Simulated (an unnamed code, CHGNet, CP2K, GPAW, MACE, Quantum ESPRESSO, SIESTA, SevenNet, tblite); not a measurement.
**tblite runs on the unslipped end of a generalised stacking fault on (110) of a KCl-RbCl solid solution (80 atoms)**

Aim: run the unslipped end of a generalised stacking fault on (110) of a KCl-RbCl solid solution (80 atoms) in tblite and see how near its forces come to a plane-wave reference.

Program: tblite 0.8.0. Level of theory: the method is named at each step. Results are calculated unless marked as measured.

## (1) Set-up

The cell holds 80 atoms: 13 Rb, 40 Cl and 27 K. Its edges and angles: a = 7.339 Å, b = 10.379 Å, c = 26.049 Å, α = 90.0°, β = 90.0°, γ = 90.0°. CsCl-type KCl lattice (a = 3.6697 Å, the value set for the mixture), cell with z along [110], 2 x 2 x 5 periods; the third cell vector is tilted by 0.000 of [001] and lengthened by 0.1 Å, so the stacking has no slip; displaced by a Gaussian of 0.01 Å; 13 of 40 K sites given to Rb at random (lattice constant by Vegard's rule between KCl and RbCl). Then every atom was moved at random, 0.03 Å r.m.s. a Cartesian component. The structure's axis is c.

The yardstick, on the same geometry:

```
method                                           : Kohn-Sham DFT, PBE, SSSP efficiency 1.3.0 pseudopotentials, plane waves (Quantum ESPRESSO 7.5); sssp-pbe-1.3.0-efficiency, cutoffs 45/360 Ry, Γ point
r.m.s. force component                           : 0.1329 eV/Å
longest force                                    : 0.5355 eV/Å
pressure                                         : 5.386 GPa
gap (highest filled to lowest empty level) : 5.506 eV
time                                             : 11 min on 4 MPI ranks of Arm Neoverse V1, shared host
CPU time                                         : 44 min
```

## (2) GFN1-xTB

Method: GFN1-xTB tight binding, diagonalisation.

File run.py:

```python
import numpy as np
from ase.io import read
from tblite.ase import TBLite

atoms = read("structure.xyz")
atoms.calc = TBLite(method="GFN1-xTB", electronic_temperature=580, accuracy=1.0, max_iterations=250, mixer_damping=0.1, verbosity=1)
energy = atoms.get_potential_energy()
forces = atoms.get_forces()
print(f"energy {energy:.6f} eV")
print("forces (eV/A)")
for i, (a, f) in enumerate(zip(atoms, forces)):
    print(f"{i:4d} {a.symbol:2s} {f[0]:10.5f} {f[1]:10.5f} {f[2]:10.5f}")
stress = -atoms.get_stress(voigt=False) * 160.21766
print("stress (GPa, compression positive)")
for row in stress:
    print(" ".join(f"{x:10.4f}" for x in row))
print("charges (e)")
print(np.array2string(atoms.get_charges(), precision=4, suppress_small=True, max_line_width=110, threshold=100000))
```

File structure.xyz:

```xyz
80
Lattice="7.33940 0.00000 0.00000 0.00000 10.37948 0.00000 0.00000 0.00000 26.04870" Properties=species:S:1:pos:R:3 pbc="T T T"
Rb 0.06539 0.01495 25.92497
Cl 1.83698 0.02439 2.56111
K 3.64687 0.02429 25.89814
Cl 5.53552 10.36869 2.61112
K 7.32112 5.20323 25.90726
Cl 1.79133 5.16109 2.55303
K 3.57267 5.19317 25.93018
Cl 5.51827 5.15891 2.57543
K 7.33089 2.57619 2.55355
Cl 1.87720 2.57037 5.18812
Rb 3.68276 2.58792 2.62701
Cl 5.50374 2.54619 5.15165
K 7.30674 10.36796 5.17327
Cl 1.82964 0.05387 7.74402
Rb 3.69091 0.01505 5.20609
Cl 5.47637 10.37242 7.77788
K 0.01945 7.74548 2.66504
Cl 1.81210 7.80402 5.21886
K 3.67374 7.85758 2.59002
Cl 5.53405 7.82685 5.19776
K 7.33147 5.24787 5.18083
Cl 1.85885 5.21226 7.79638
K 3.66838 5.23261 5.15374
Cl 5.55306 5.20230 7.85316
K 7.32237 2.53623 7.86983
Cl 1.86157 2.64832 10.35097
K 3.73854 2.61532 7.80836
Cl 5.47218 2.63525 10.40385
Rb 7.30571 10.33163 10.36738
Cl 1.86340 0.07131 12.97408
Rb 3.61282 0.02066 10.38223
Cl 5.50477 10.35623 12.96157
K 7.30652 7.81139 7.77111
Cl 1.75081 7.79727 10.38067
Rb 3.69509 7.71766 7.80237
Cl 5.52716 7.80506 10.35149
K 0.04316 5.21745 10.40072
Cl 1.79074 5.21133 12.93214
K 3.71352 5.16763 10.39604
Cl 5.46917 5.15009 12.92510
Rb 7.29580 2.58636 12.97850
Cl 1.87023 2.56954 15.58103
K 3.65341 2.64210 12.93683
Cl 5.50088 2.63172 15.53727
K 0.04851 10.28741 15.56618
Cl 1.84028 0.01899 18.17861
K 3.62713 0.04432 15.55811
Cl 5.51270 10.37657 18.16558
K 7.30094 7.77247 12.98163
Cl 1.87045 7.78679 15.54925
K 3.67748 7.79302 12.99023
Cl 5.52576 7.78523 15.60421
K 7.30072 5.14729 15.53284
Cl 1.82068 5.16649 18.10932
Rb 3.69025 5.18372 15.53388
Cl 5.55541 5.20697 18.15516
[... 20 atom lines left out ...]
K 7.31063 7.79893 23.32791
Cl 1.84006 7.80537 25.92653
Rb 3.71175 7.76053 23.31489
Cl 5.51204 7.77298 25.86454
```

Command:

```
OMP_NUM_THREADS=1 python run.py > output.txt
```

The program printed:

```text
------------------------------------------------------------
  cycle        total energy    energy error   density error
------------------------------------------------------------
      1     -190.0484672252  -1.9001270E+02   6.0166599E-01
      2     -190.0520849815  -3.6177563E-03   5.4186875E-01
      3     -179.7109764061   1.0341109E+01   1.6002169E-01
      4     -188.6867266751  -8.9757503E+00   9.5946282E-02
      5     -188.8397530923  -1.5302642E-01   1.1764482E-01
      6     -190.0883947433  -1.2486417E+00   1.7672882E-02
      7     -190.2224959920  -1.3410125E-01   9.7349839E-03
      8     -190.2015809811   2.0915011E-02   9.5570993E-03
      9     -190.2380345566  -3.6453575E-02   3.2700313E-03
     10     -190.2397923455  -1.7577889E-03   2.0433124E-03
     11     -190.2398363358  -4.3990353E-05   3.3280232E-04
     12     -190.2398328956   3.4402576E-06   2.3222192E-04
     13     -190.2398422377  -9.3420842E-06   5.7269300E-05
     14     -190.2398430683  -8.3060723E-07   2.2931127E-05
     15     -190.2398432348  -1.6649852E-07   1.0023760E-05
------------------------------------------------------------
energy -5176.689811 eV
forces (eV/A)
   0 Rb   -0.37848   -0.15391    0.27292
   1 Cl   -0.06666   -0.11314   -0.04880
   2 K     0.37083    0.04871    0.16806
   3 Cl    0.06008   -0.09331   -0.17760
   4 K    -0.12861    0.00777    0.09111
   5 Cl   -0.00929    0.14236   -0.00773
   6 K     0.17245   -0.03916    0.22704
   7 Cl    0.01197    0.16446   -0.04491
   8 K     0.08075    0.16660    0.09304
   9 Cl   -0.26424    0.15288    0.08684
  10 Rb   -0.07855    0.50867   -0.87404
  11 Cl    0.25276    0.19202    0.16347
  12 K     0.24949    0.11025    0.05267
  13 Cl   -0.16408   -0.04454    0.04310
  14 Rb   -0.25209   -0.23595    0.31226
  15 Cl    0.17790    0.07123    0.01468
  16 K    -0.02985    0.06506   -0.27338
  17 Cl   -0.08275   -0.06757   -0.12598
  18 K     0.03040   -0.20168   -0.39674
  19 Cl    0.07743   -0.14738   -0.09602
  20 K     0.02151   -0.31085    0.14848
  21 Cl   -0.08967   -0.10192   -0.03875
  22 K    -0.01093   -0.10710   -0.00001
  23 Cl    0.06591   -0.10701   -0.11695
[...]
72 K    -0.09713   -0.02161   -0.04482
  73 Cl    0.00130    0.02186    0.00318
  74 K     0.09472   -0.41144    0.21637
  75 Cl   -0.00740    0.03100    0.02756
  76 K     0.27408   -0.06253   -0.03313
  77 Cl   -0.00774   -0.09602    0.14699
  78 Rb   -0.27373    0.64158    0.60467
  79 Cl    0.00571   -0.01997    0.27816
stress (GPa, compression positive)
    2.1832     0.0023     0.0080
    0.0023     0.9923     0.1295
    0.0080     0.1295     0.1866
charges (e)
[ 0.7578 -0.6696  0.6508 -0.671   0.6403 -0.6927  0.6532 -0.6922  0.6469 -0.6817  0.7732 -0.6813  0.639
 -0.6639  0.7735 -0.6636  0.6436 -0.6843  0.6477 -0.6844  0.6397 -0.696   0.6597 -0.6963  0.6351 -0.6793
  0.6461 -0.6791  0.7606 -0.6828  0.7643 -0.683   0.6393 -0.6782  0.7703 -0.6792  0.6507 -0.6933  0.6535
 -0.6931  0.7581 -0.6838  0.6479 -0.6826  0.6497 -0.6947  0.6358 -0.694   0.6389 -0.6957  0.6467 -0.6948
  0.6503 -0.6597  0.7541 -0.6602  0.7468 -0.683   0.6456 -0.6826  0.6446 -0.6873  0.6421 -0.6878  0.7451
 -0.6707  0.6463 -0.6696  0.7549 -0.6785  0.754  -0.6794  0.6411 -0.6831  0.6401 -0.6833  0.6409 -0.6843
  0.7566 -0.6849]
```

Hardware: 1 thread of Arm Neoverse V1, shared host.

Banners, paths, timers and routine set-up lines are dropped from the logs unmarked, and long logs keep their key lines alone; longer cuts are marked.

Compared with the plane-wave run:

| Property | Result |
| --- | --- |
| r.m.s. force component | 0.1963 eV/Å |
| r.m.s. difference of force components | 163.8 meV/Å |
| longest difference of force vectors | 838.3 meV/Å |
| force difference over r.m.s. force | 123.3 % |
| slope of forces against the reference's | 0.8312 |
| correlation of force components | 0.5627 |
| pressure | 1.121 GPa |
| pressure difference | -4.265 GPa |

Length of the force difference by element (eV/Å):

```tsv
element	atoms	mean	most
Cl	40	0.11	0.19
K	27	0.19	0.41
Rb	13	0.56	0.84
```

A closer look about K73, picked at random: 9 atoms, nearest first, numbered in the order of the input, with positions taken from that point.

```tsv
atom	x	y	z	distance (Å)	bonds	Mulliken charge (e)	Fx	Fy	Fz (eV/Å)
K73	0.00	0.00	0.00	0.00	8	0.64	-0.097	-0.022	-0.045
Cl70	1.75	2.55	-0.05	3.09	8	-0.68	-0.044	0.031	0.207
Cl74	1.78	0.03	2.59	3.14	8	-0.68	0.001	0.022	0.003
Cl60	-1.85	-0.01	-2.54	3.15	8	-0.68	-0.099	-0.091	0.006
Cl72	-1.90	2.54	0.06	3.17	8	-0.68	0.049	0.008	0.037
Cl58	1.82	-0.04	-2.62	3.19	8	-0.68	0.061	-0.068	0.109
Cl62	1.81	-2.64	-0.05	3.20	8	-0.69	-0.025	0.130	-0.002
Cl76	-1.90	-0.02	2.60	3.22	8	-0.68	-0.007	0.031	0.028
Cl64	-1.88	-2.62	-0.02	3.23	8	-0.69	0.022	0.123	-0.027
```

Atoms are counted from 1 here, from 0 in the log.

Forces lie 123 % from the reference's.

The difference per atom is largest on Rb (0.56 eV/Å on average, against 0.19 on K).

## (3) Results

```yaml
force_difference_from_the_reference: tblite GFN1-xTB, 123 %
```

In words: Tight binding differs by 123 % (tblite GFN1-xTB); it is another model, with fitted parameters of its own, and the xTB methods hold dispersion. One electronic-structure run: tblite GFN1-xTB, at 123 %, too far off to be of use; its pressure misses by -4.3 GPa. Periodic xTB results under one method name differ between programs and library versions. The reference's pressure holds the uncorrected Pulay stress of its 45 Ry basis, so small pressure differences, and their order, may be the reference's own error. The host structure and its lattice constant were typed by rule, without a check against the phase diagram. The reference's pressure of 5.4 GPa says that the cell would expand at this level of theory. The electronic-structure runs sample only Γ, in a cell whose shortest periodic width is 7 Å.

[Also dropped from logs without a mark: logging warnings of Python, and SIESTA's first energy breakdown and zero terms.]

[Logs are printed without paths, hosts, clocks, repeated set-up lines and the standing remarks that a program may print on its own settings, such as how far it seeks lower states.]

[Hosts, paths, dates, database ids (printed as entryN), source tags and the programs' standing remarks are cut or masked in the printed files.]
